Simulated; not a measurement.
# The 1T-CoClI monolayer between two gates, part 2 of 3

Wanted: Fermi level and gate voltage of the 1T-CoClI monolayer as it is charged.

Plane-wave DFT, LDA, built-in PAW.

So far. Step 2 (Relaxing the slab): The lattice constant a goes from 3.585 to 3.550 Å.

**3. Gated layer, added electrons 0**

The slab is cut off from its images along the normal. A charged sheet stands for each gate, the layer takes the opposite charge, and a barrier ahead of the sheet keeps electrons from leaking to it. The uncharged case sets the zero; a dense mesh is needed because few carriers fill a small part of the zone.

The cell differs from the one that the last finished run ended in (c 35.979 → 35.108 Å).

input.yaml reads:

```yaml
crystal:
  lattice:
    - [3.5497854076, 0.0, 0.0]
    - [-1.7748927038, 3.074204341, 0.0]
    - [0.0, 0.0, 35.1079131648]
  atoms:
    - { symbol: I, position: [0.6666666667, 0.3333333333, 0.4628586132], spin: 0.02 }
    - { symbol: Co, position: [0.0, 0.0, 0.5042594093], spin: 0.82 }
    - { symbol: Cl, position: [0.3333333333, 0.6666666667, 0.5371413868], spin: 0.06 }
  periodic: [true, true, false]
  symmetry: { detect: true }
magnetization:
  spin_polarized: true
kpoints:
  mp_grid: { grid: [48, 48, 1] }
  band_path:
    path: [[0, 0, 0], [0.5, 0, 0], [0.33333333, 0.33333333, 0], [0, 0, 0]]
    npoints: 16
hamiltonian:
  xc: lda
scf:
  occupations: { method: fermi_dirac, width: 0.02585 }
  convergence: { dr2_threshold: 1.0e-10 }
output:
  forces: true
  eigenvalues: true
  dos: { projected: true, e_range: [-3, 3], de: 0.01 }
  write_potential: true
  write_density: true
  volumetric_format: npy
  elf: true
external_charges:
  - { charge: 0, barrier: 10, axis: 3, height: 23.358, sigma: 0.25 }
  - { charge: 0, barrier: 10, axis: 3, height: 11.75, sigma: 0.25 }
```

Started as:

```console
$ dft run input.yaml --threads 8 --pin off --max-ram 12288MiB --backend cpu --events-out ev --progress --plain --runs-dir out
```

Numbers of over 12 decimals in the logs are rounded to 6 here.

The program printed:

```text
[...]
Crystal: 3 atoms, lattice volume = 383.124 Å³
Basis set: ecut = 420 eV, 7419 PW (Γ)
Bands: 26, of which v1, the nominal top of the filled ones, is band 21 counted from 1 (20 counted from 0)
Symmetry: 6 space group operations
[...]
k-points: 217 of 2304 (time reversal used)
[...]
Starting moments: Σ|m| = 0.9 μB on 3 of 3 sites
[...]
SCF iter   1: F=—  HF=-13460.654886 eV  |F-HF|=—  |Δ(HF+E_count)|=         —  Δρ=1.33e-2 (↑1.19e-2 ↓1.33e-2)  dr2=2.31e0  dr2_m=1.09e-1  M=1.000 μB ∫|m|=1.018 μB  β_m=0.30  ethr=3.10e-3  ⟨swp⟩=23.9  Hψ=124495  notcnv=0
[...]
SCF iter  15: F=-13463.157290 eV  HF=-13463.157290 eV  |F-HF|=1.98e-10  |Δ(HF+E_count)|=   3.67e-9  Δρ=7.14e-9 (↑6.78e-9 ↓7.14e-9)  dr2=5.00e-13  dr2_m=3.60e-15  M=1.000 μB ∫|m|=1.039 μB  ethr=1.00e-12  ⟨swp⟩=7.8  Hψ=63165  notcnv=0
SCF 1 converged in 15 iterations: F = -13463.157290 eV  dr2 = 5.00e-13
[...]
NSCF: frozen V_eff on 49 k-points
SCF converged after 15 iterations
Magnetization: 0.9998 μB (20.9999 up, 20.0001 down)
Absolute magnetization: 1.0388 μB (∫|ρ↑−ρ↓|, with the PAW one-centre terms)
[...]
Per-site moments (μB) at R_I (Å): [(0.025226, 1.036432), (0.825404, 0.970297), (0.055447, 0.970297)]
Free energy (F): -13463.157290 eV
[...]
Internal energy: -13463.152932 eV  (E = F + TS)
E sigma→0 (E₀):  -13463.155111 eV
Entropy (-TS):   -0.004358 eV (-1.453 meV/atom)
Fermi energy:    -4.866128 eV
[...]
--- Forces (eV/Å), atoms and charges each counted from 1 ---
  atom   1  I      0.00000000     0.00000000    -0.00378188
  atom   2  Co     0.00000000    -0.00000000     0.01185386
  atom   3  Cl     0.00000000     0.00000000    -0.00744428
  external charge   1     0.00000000     0.00000000     0.00012699
  external charge   2     0.00000000     0.00000000    -0.00079545
  max |Σ_I F_I| component, the external charges' with the atoms': 4.08e-5 eV/Å
--- Band table (eV; the first three rows and the last of 434) ---
  k-point 0 ↑: bands = [... 17 lower, -6.5804, -6.5804, -6.0698, -4.1567, -4.1567, -1.5913, -0.2976, 0.2796, ... 1 higher]
  k-point 1 ↑: bands = [... 17 lower, -6.5663, -6.5530, -6.0587, -4.1832, -4.1631, -1.5771, -0.2786, 0.2976, ... 1 higher]
  k-point 2 ↑: bands = [... 17 lower, -6.5420, -6.4904, -6.0291, -4.2588, -4.1817, -1.5357, -0.2261, 0.3501, ... 1 higher]
  k-point 216 ↓: bands = [... 17 lower, -5.8019, -5.5851, -5.3529, -4.7153, -3.9401, -0.2506, 0.9866, 2.4366, ... 1 higher]
```

The job ended after 2.7 min (8 threads of Arm Neoverse V2, shared host; peak memory 3.2 GiB).

This step gave:

```yaml
energy_at_zero_smearing: -13463.1551 eV
total_moment: 0.9998 μB
site_moments: 0.02523, 0.8254, 0.05545 μB
potential_beyond_the_upper_barrier_and_gate_less_the_barrier_from_the_fermi_level: 5.495 eV
```

Running mean over a fixed 2.8 Å (it still follows the layers) of the planar mean; beyond a gate it holds the 10 eV model barrier. The electron's electrostatic potential energy less the Fermi level by z:

z (Å), electron's electrostatic potential energy less the Fermi level (eV) and a bar from the least value:
```
        4       14.2 ############################
        5       14.2 ############################
        6       14.2 ############################
        7       14.2 ############################
        8       14.2 ############################
        9       14.2 ############################
       10       14.2 ############################
       11       11.9 #########################
       12        8.3 #####################
       13        4.9 ################
       14        3.5 ##############
       15        0.5 ##########
       16       -3.3 #####
       17       -6.7 #
       18       -7.2 
       19       -3.3 #####
       20        1.6 ############
       21        5.1 ################
       22        5.9 #################
       23        9.2 ######################
       24       12.8 ##########################
       25       15.4 ##############################
       26       15.5 ##############################
       27       15.5 ##############################
       28       15.5 ##############################
       29       15.5 ##############################
       30       15.5 ##############################
       31       15.5 ##############################
```

The density of states has structure finer than the step of the table below, so its rows give means over 0.1 eV, whole bins alone (the curve runs from -3 to 1.99 eV). Peaks (eV: height): total -2.64: 7.48, -1.33: 7.87, -1.18: 14.1, -1.05: 11.0, -0.95: 8.43, -0.74: 10.9, -0.65: 10.5; up -1.65: 4.62, -1.47: 5.52, -1.33: 7.87, -1.18: 11.8, -1.05: 6.92, -0.95: 5.56, 0.11: 6.77; down -2.64: 7.20, -1.02: 5.03, -0.74: 10.9, -0.65: 9.84, -0.53: 6.50, -0.44: 5.02, 0.94: 6.77.

The density of states by energy, zero at the Fermi level; means over each step; values in states/eV a cell:

| energy (eV) | total | up | down |
| --- | --- | --- | --- |
| -2.9 | 2.23 | 0.773 | 1.46 |
| -2.8 | 2.12 | 1.19 | 0.930 |
| -2.7 | 2.66 | 1.41 | 1.25 |
| -2.6 | 2.04 | 0.254 | 1.79 |
| -2.5 | 0.527 | 0.212 | 0.315 |
| -2.4 | 0.448 | 0.182 | 0.266 |
| -2.3 | 0.389 | 0.155 | 0.234 |
| -2.2 | 0.335 | 0.127 | 0.208 |
| -2.1 | 0.279 | 0.0954 | 0.184 |
| -2.0 | 0.163 | 0.00319 | 0.160 |
| -1.9 | 0.136 | 0 | 0.136 |
| -1.8 | 0.277 | 0.188 | 0.0890 |
| -1.7 | 2.65 | 2.65 | 0 |
| -1.6 | 3.76 | 3.76 | 0 |
| -1.5 | 3.66 | 3.66 | 0 |
| -1.4 | 0.913 | 0.913 | 0 |
| -1.3 | 4.81 | 4.81 | 0 |
| -1.2 | 7.34 | 5.67 | 1.67 |
| -1.1 | 7.26 | 3.52 | 3.74 |
| -1.0 | 7.26 | 3.70 | 3.56 |
| -0.9 | 2.03 | 0.539 | 1.50 |
| -0.8 | 1.04 | 2.4e-4 | 1.04 |
| -0.7 | 7.42 | 0.530 | 6.89 |
| -0.6 | 4.85 | 0.799 | 4.05 |
| -0.5 | 5.92 | 0.961 | 4.96 |
| -0.4 | 3.55 | 2.71 | 0.842 |
| -0.3 | 1.62 | 1.62 | 0 |
| -0.2 | 1.05 | 1.05 | 0 |
| -0.1 | 1.46 | 1.46 | 0 |
| 0.0 | 1.86 | 1.86 | 0 |
| 0.1 | 3.69 | 3.64 | 0.0495 |
| 0.2 | 3.54 | 2.48 | 1.06 |
| 0.3 | 2.79 | 1.61 | 1.18 |
| 0.4 | 3.28 | 0.472 | 2.81 |
| 0.5 | 2.16 | 0.383 | 1.78 |
| 0.6 | 1.47 | 0.336 | 1.13 |
| 0.7 | 1.76 | 0.177 | 1.58 |
| 0.8 | 2.01 | 0 | 2.01 |
| 0.9 | 3.88 | 0 | 3.88 |
| 1.0 | 3.13 | 0 | 3.13 |
| 1.1 | 0.487 | 0 | 0.487 |
| 1.2 | 0.395 | 0 | 0.395 |
| 1.3 | 0.211 | 0 | 0.211 |
| 1.4 | 0 | 0 | 0 |

Projected DOS per atom over height of the atomic layer and energy from the Fermi level. Layers: I Co Cl from below.

Ten even steps from '0' (0.00 states/eV) to '9' (6.64 states/eV), each cell a mean:
```
000
000
000
000
130
010
020
120
120
010
030
080
030
090
060
040
010
000
000
000
101
101
```
Columns: height of the atomic layer (Å) from 16.2 to 18.9 (not evenly spaced); rows upwards: energy from the Fermi level (eV) from -2.98 to 1.97.

Projected DOS per atom, spin up over height of the atomic layer and energy from the Fermi level. Layers: I Co Cl from below.

Ten even steps from '_' (0.00 states/eV) to '@' (3.79 states/eV), each cell a mean:
```
______
______
______
______
______
______
______
..::__
::==..
__..__
..--__
__..__
______
__@@__
__@@__
__##__
__--__
______
______
______
..____
..____
```
Columns: height of the atomic layer (Å) from 16.2 to 18.9 (not evenly spaced); rows upwards: energy from the Fermi level (eV) from -2.98 to 1.97.

Projected DOS per atom, spin down over height of the atomic layer and energy from the Fermi level. Layers: I Co Cl from below.

Values in states/eV, 22 rows by 3 columns, each cell a mean:
```
0.00 0.00 0.00
0.00 0.00 0.00
0.01 0.01 0.00
0.13 0.20 0.04
0.73 2.01 0.41
0.38 1.16 0.21
0.31 1.25 0.21
0.21 1.02 0.16
0.02 0.09 0.01
0.00 0.00 0.00
0.07 1.23 0.12
0.20 5.38 0.25
0.07 1.93 0.06
0.07 3.13 0.13
0.00 0.27 0.02
0.00 0.00 0.00
0.03 0.01 0.01
0.08 0.04 0.04
0.10 0.06 0.04
0.15 0.08 0.05
0.67 0.15 0.47
0.60 0.16 0.42
```
Columns: height of the atomic layer (Å) from 16.2 to 18.9 (not evenly spaced); rows upwards: energy from the Fermi level (eV) from -2.98 to 1.97.

Deep bands are left out, so band numbers here count from the lowest band kept and differ from the log's. Electronic bands along the path, in eV, zero at the Fermi level; # counts the bands kept:

| point | up #8 | up #9 | up #10 | up #11 | down #8 | down #9 | down #10 | down #11 |
| --- | --- | --- | --- | --- | --- | --- | --- | --- |
| Γ | -1.71 | -1.20 | 0.71 | 0.71 | -1.18 | -0.70 | 1.31 | 1.31 |
| halfway | -1.18 | -0.99 | -0.45 | 0.29 | -0.66 | -0.46 | 0.37 | 0.98 |
| M | -1.36 | -1.26 | 0.12 | 0.30 | -0.75 | -0.69 | 0.93 | 1.01 |
| halfway | -1.33 | -1.15 | -0.40 | 0.16 | -0.76 | -0.59 | 0.40 | 0.97 |
| K | -1.26 | -1.04 | -0.74 | 0.11 | -0.72 | -0.49 | 0.15 | 0.93 |
| halfway | -1.17 | -0.98 | -0.36 | -0.16 | -0.65 | -0.47 | 0.42 | 0.63 |
| Γ | -1.71 | -1.20 | 0.71 | 0.71 | -1.18 | -0.70 | 1.31 | 1.31 |

Spin density in the ca plane at fractional y = 0.000, with atoms of Co within 0.2 Å of it.

Ten even steps from '0' (0.0 e/Å³) to '9' (2.2 e/Å³), each cell a mean:
```
00000000000000000000450000000000000000000000
00000000000000000000000000000000000000000000
00000000000000000000000000000000000000000000
00000000000000000000000000000000000000000000
00000000000000000000000000000000000000000000
00000000000000000000000000000000000000000000
00000000000000000000000000000000000000000000
00000000000000000000110000000000000000000000
00000000000000000000890000000000000000000000
```
Columns run along c (16.0 Å, from fractional 0.29 to 0.75 of the cell), rows up along a (3.5 Å). Atoms in or near the plane, at fractional coordinates: Co at (0.50, 0.00).

ELF in the ca plane at fractional y = 0.000, with atoms of Co within 0.2 Å of it. It is the smooth field of the valence electrons, not physical close to the nuclei.

Ten even steps from '0' (0.00) to '9' (0.95), each cell a mean:
```
00000000000000001224884210000000000000000000
00000000000001233321331121100000000000000000
00000000000023566653112454320000000000000000
00000000000146776664114677641000000000000000
00000000000246776664114777642000000000000000
00000000000135676664113566531000000000000000
00000000000012345532111233210000000000000000
00000000000000112212552111000000000000000000
00000000000000001125995210000000000000000000
```
Columns run along c (16.0 Å, from fractional 0.29 to 0.75 of the cell), rows up along a (3.5 Å). Atoms in or near the plane, at fractional coordinates: Co at (0.50, 0.00).

Valence density in the ca plane at fractional y = 0.000, with atoms of Co within 0.2 Å of it. It is the smooth field of the valence electrons, not physical close to the nuclei.

Ten steps, logarithmic in the rise over the least value, from '0' (0 e/Å³) to '9' (40 e/Å³), each cell a mean:
```
00000000000000000000013786200000000000000000
00000000000000000000011342100000000000000000
00000000000000000001111111110000000000000000
00000000000000000011111001111000000000000000
00000000000000000011111001111000000000000000
00000000000000000011111101111000000000000000
00000000000000000000111221100000000000000000
00000000000000000000012564200000000000000000
00000000000000000000014897300000000000000000
```
Columns run along c (16.0 Å, from fractional 0.26 to 0.71 of the cell), rows up along a (3.5 Å). Atoms in or near the plane, at fractional coordinates: Co at (0.50, 0.00).

There is no gap.

**4. Gated layer, added electrons 3×10¹³ per cm²**

input.yaml, the sections that differ from step 3:

```yaml
total_charge: -0.032738
kpoints:
  mp_grid: { grid: [48, 48, 1] }
output:
  forces: true
  eigenvalues: true
  write_potential: true
  write_density: true
  volumetric_format: npy
external_charges:
  - { charge: 0, barrier: 10, axis: 3, height: 23.358, sigma: 0.25 }
  - { charge: 0.016369, axis: 3, height: 24.858, sigma: 0.5 }
  - { charge: 0, barrier: 10, axis: 3, height: 11.75, sigma: 0.25 }
  - { charge: 0.016369, axis: 3, height: 10.25, sigma: 0.5 }
# crystal, magnetization, hamiltonian, scf: as in step 3
```

The program printed:

```text
[...]
Crystal: 3 atoms, lattice volume = 383.124 Å³
Basis set: ecut = 420 eV, 7419 PW (Γ)
Bands: 26, of which v1, the nominal top of the filled ones, is band 21 counted from 1 (20 counted from 0)
Symmetry: 6 space group operations
[...]
k-points: 217 of 2304 (time reversal used)
[...]
Starting moments: Σ|m| = 0.9 μB on 3 of 3 sites
[...]
SCF iter   1: F=—  HF=-13460.744222 eV  |F-HF|=—  |Δ(HF+E_count)|=         —  Δρ=1.33e-2 (↑1.27e-2 ↓1.33e-2)  dr2=2.35e0  dr2_m=1.33e-1  M=1.033 μB ∫|m|=1.050 μB  β_m=0.30  ethr=3.10e-3  ⟨swp⟩=23.6  Hψ=123299  notcnv=0
[...]
SCF iter  15: F=-13463.296037 eV  HF=-13463.296037 eV  |F-HF|=3.64e-12  |Δ(HF+E_count)|=   1.87e-9  Δρ=7.38e-9 (↑5.58e-9 ↓7.38e-9)  dr2=3.77e-13  dr2_m=6.71e-15  M=1.033 μB ∫|m|=1.072 μB  ethr=1.00e-12  ⟨swp⟩=7.0  Hψ=59159  notcnv=0
SCF 1 converged in 15 iterations: F = -13463.296037 eV  dr2 = 3.77e-13
[...]
SCF converged after 15 iterations
Magnetization: 1.0327 μB (21.0327 up, 20.0000 down)
Absolute magnetization: 1.0718 μB (∫|ρ↑−ρ↓|, with the PAW one-centre terms)
[...]
Per-site moments (μB) at R_I (Å): [(0.026628, 1.036432), (0.851678, 0.970297), (0.056842, 0.970297)]
Free energy (F): -13463.296037 eV
[...]
Internal energy: -13463.291335 eV  (E = F + TS)
E sigma→0 (E₀):  -13463.293686 eV
Entropy (-TS):   -0.004702 eV (-1.567 meV/atom)
Fermi energy:    -3.535466 eV
[...]
--- Forces (eV/Å), atoms and charges each counted from 1 ---
  atom   1  I     -0.00000000     0.00000000    -0.03077510
  atom   2  Co     0.00000000    -0.00000000     0.01036399
  atom   3  Cl    -0.00000000     0.00000000     0.02128718
  external charge   1     0.00000000     0.00000000     0.00018206
  external charge   2     0.00000000     0.00000000    -0.00222141
  external charge   3     0.00000000     0.00000000    -0.00109381
  external charge   4     0.00000000     0.00000000     0.00222133
  max |Σ_I F_I| component, the external charges' with the atoms': 3.58e-5 eV/Å
--- Band table (eV; the first three rows and the last of 434) ---
  k-point 0 ↑: bands = [... 17 lower, -5.2542, -5.2542, -4.7477, -2.8353, -2.8353, -0.4801, 0.7985, 1.3340, ... 1 higher]
  k-point 1 ↑: bands = [... 17 lower, -5.2401, -5.2272, -4.7368, -2.8619, -2.8417, -0.4673, 0.8143, 1.3529, ... 1 higher]
  k-point 2 ↑: bands = [... 17 lower, -5.2154, -5.1652, -4.7077, -2.9379, -2.8604, -0.4299, 0.8583, 1.4077, ... 1 higher]
  k-point 216 ↓: bands = [... 17 lower, -4.4557, -4.2377, -4.0064, -3.3677, -2.5982, 1.0173, 2.2171, 3.6123, ... 1 higher]
```

Elapsed: 2.5 min, on 8 threads; peak memory 3.2 GiB; 19 min of CPU time.

This step gave:

- energy at zero smearing: -13463.2937 eV
- total moment: 1.033 μB
- site moments: 0.02663, 0.8517, 0.05684 μB
- potential beyond the upper barrier and gate, less the barrier, from the Fermi level: 4.085 eV

Site moment by atom:

| atom | site moment (μB) |
| --- | --- |
| I1 | 0.027 |
| Co2 | 0.852 |
| Cl3 | 0.057 |

Against the uncharged case this takes +1.33 V.

**5. Gated layer, added electrons -3×10¹³ per cm²**

input.yaml: that of step 4 with these lines changed.

```diff
@@ -13,3 +13,3 @@
   spin_polarized: true
-total_charge: -0.032738
+total_charge: 0.032738
 kpoints:
@@ -29,4 +29,4 @@
   - { charge: 0, barrier: 10, axis: 3, height: 23.358, sigma: 0.25 }
-  - { charge: 0.016369, axis: 3, height: 24.858, sigma: 0.5 }
+  - { charge: -0.016369, axis: 3, height: 24.858, sigma: 0.5 }
   - { charge: 0, barrier: 10, axis: 3, height: 11.75, sigma: 0.25 }
-  - { charge: 0.016369, axis: 3, height: 10.25, sigma: 0.5 }
+  - { charge: -0.016369, axis: 3, height: 10.25, sigma: 0.5 }
```

The program printed:

```text
[...]
Crystal: 3 atoms, lattice volume = 383.124 Å³
Basis set: ecut = 420 eV, 7419 PW (Γ)
Bands: 26, of which v1, the nominal top of the filled ones, is band 20 counted from 1 (19 counted from 0)
Symmetry: 6 space group operations
[...]
k-points: 217 of 2304 (time reversal used)
[...]
Starting moments: Σ|m| = 0.9 μB on 3 of 3 sites
[...]
k-point 0 ↑: bands = [... 16 lower, -8.2334, -7.9158, -7.9158, -7.4016, -5.4876, -5.4876, -2.7493, -1.4342, ... 2 higher]
  k-point 1 ↑: bands = [... 16 lower, -8.2648, -7.9019, -7.8880, -7.3902, -5.5139, -5.4939, -2.7338, -1.4120, ... 2 higher]
  k-point 2 ↑: bands = [... 16 lower, -8.3385, -7.8781, -7.8250, -7.3602, -5.5892, -5.5125, -2.6884, -1.3512, ... 2 higher]
  k-point 216 ↓: bands = [... 16 lower, -9.8499, -7.1576, -6.9422, -6.7089, -6.0723, -5.2913, -1.5305, -0.2590, ... 2 higher]
[key lines of the parts left out:]
SCF converged after 16 iterations
Magnetization: 0.9670 μB (20.9671 up, 20.0001 down)
Free energy (F): -13462.977305 eV
Fermi energy:    -6.207616 eV
```

Run time: 2.6 min. Hardware: 8 threads; peak memory 3.2 GiB; 19 min of CPU time.

Against the uncharged case this takes -1.34 V.

**6. Gated layer, added electrons 8×10¹³ per cm²**

input.yaml: that of step 5 with these lines changed.

```diff
@@ -13,3 +13,3 @@
   spin_polarized: true
-total_charge: 0.032738
+total_charge: -0.087302
 kpoints:
@@ -29,4 +29,4 @@
   - { charge: 0, barrier: 10, axis: 3, height: 23.358, sigma: 0.25 }
-  - { charge: -0.016369, axis: 3, height: 24.858, sigma: 0.5 }
+  - { charge: 0.043651, axis: 3, height: 24.858, sigma: 0.5 }
   - { charge: 0, barrier: 10, axis: 3, height: 11.75, sigma: 0.25 }
-  - { charge: -0.016369, axis: 3, height: 10.25, sigma: 0.5 }
+  - { charge: 0.043651, axis: 3, height: 10.25, sigma: 0.5 }
```

The program printed:

```text
[...]
Crystal: 3 atoms, lattice volume = 383.124 Å³
Basis set: ecut = 420 eV, 7419 PW (Γ)
Bands: 26, of which v1, the nominal top of the filled ones, is band 21 counted from 1 (20 counted from 0)
Symmetry: 6 space group operations
[...]
k-points: 217 of 2304 (time reversal used)
[...]
Starting moments: Σ|m| = 0.9 μB on 3 of 3 sites
[...]
k-point 0 ↑: bands = [... 17 lower, -3.0694, -3.0694, -2.5704, -0.6586, -0.6586, 1.2561, 2.4684, 3.0968, ... 1 higher]
  k-point 1 ↑: bands = [... 17 lower, -3.0552, -3.0431, -2.5598, -0.6855, -0.6651, 1.2669, 2.4788, 3.1180, ... 1 higher]
  k-point 2 ↑: bands = [... 17 lower, -3.0301, -2.9820, -2.5315, -0.7623, -0.6839, 1.2987, 2.5085, 3.1788, ... 1 higher]
  k-point 216 ↓: bands = [... 17 lower, -2.2381, -2.0179, -1.7884, -1.1472, -0.3872, 3.0979, 4.2274, 5.5054, ... 1 higher]
[key lines of the parts left out:]
SCF converged after 16 iterations
Magnetization: 1.0873 μB (21.0873 up, 20.0000 down)
Free energy (F): -13463.436709 eV
Fermi energy:    -1.346688 eV
```

Run time: 2.7 min. Hardware: 8 threads; peak memory 3.2 GiB.

Against the uncharged case this takes +3.52 V.

**7. Gated layer, added electrons -8×10¹³ per cm²**

input.yaml: that of step 6 with these lines changed.

```diff
@@ -13,3 +13,3 @@
   spin_polarized: true
-total_charge: -0.087302
+total_charge: 0.087302
 kpoints:
@@ -29,4 +29,4 @@
   - { charge: 0, barrier: 10, axis: 3, height: 23.358, sigma: 0.25 }
-  - { charge: 0.043651, axis: 3, height: 24.858, sigma: 0.5 }
+  - { charge: -0.043651, axis: 3, height: 24.858, sigma: 0.5 }
   - { charge: 0, barrier: 10, axis: 3, height: 11.75, sigma: 0.25 }
-  - { charge: 0.043651, axis: 3, height: 10.25, sigma: 0.5 }
+  - { charge: -0.043651, axis: 3, height: 10.25, sigma: 0.5 }
```

The program printed:

```text
[...]
Crystal: 3 atoms, lattice volume = 383.124 Å³
Basis set: ecut = 420 eV, 7419 PW (Γ)
Bands: 26, of which v1, the nominal top of the filled ones, is band 20 counted from 1 (19 counted from 0)
Symmetry: 6 space group operations
[...]
k-points: 217 of 2304 (time reversal used)
[...]
Starting moments: Σ|m| = 0.9 μB on 3 of 3 sites
[...]
k-point 0 ↑: bands = [... 16 lower, -10.4664, -10.1587, -10.1587, -9.6390, -7.7235, -7.7235, -4.7640, -3.4029, ... 2 higher]
  k-point 1 ↑: bands = [... 16 lower, -10.4984, -10.1452, -10.1303, -9.6273, -7.7496, -7.7298, -4.7466, -3.3757, ... 2 higher]
  k-point 2 ↑: bands = [... 16 lower, -10.5728, -10.1224, -10.0668, -9.5965, -7.8243, -7.7483, -4.6956, -3.3003, ... 2 higher]
  k-point 216 ↓: bands = [... 16 lower, -12.0773, -9.4349, -9.2221, -8.9870, -8.3515, -7.5607, -3.6866, -2.3630, ... 2 higher]
[key lines of the parts left out:]
SCF converged after 18 iterations
Magnetization: 0.9121 μB (20.9124 up, 20.0003 down)
Free energy (F): -13462.584802 eV
Fermi energy:    -8.463994 eV
```

Wall time 2.9 min (8 threads); peak memory 3.2 GiB; 20 min of CPU time.

Against the uncharged case this takes -3.60 V.

(Part 2 of 3 ends here.)

[Logs are printed without paths, hosts, clocks, repeated set-up lines and the standing remarks that a program may print on its own settings, such as how far it seeks lower states.]

[Hosts, paths, dates, database ids (printed as entryN), source tags and the programs' standing remarks are cut or masked in the printed files.]

[Maps of the electrostatic potential energy from the program leave out the sawtooth potential of an applied field or a dipole correction, so their vacuum need not be flat; planar profiles and work functions include it.]

[The density of states shown here was stored with 400 of the rows of the run's finer table, so its peaks can read low, often by over a quarter, or be missed, and its means over a window can be off by a tenth or more.]
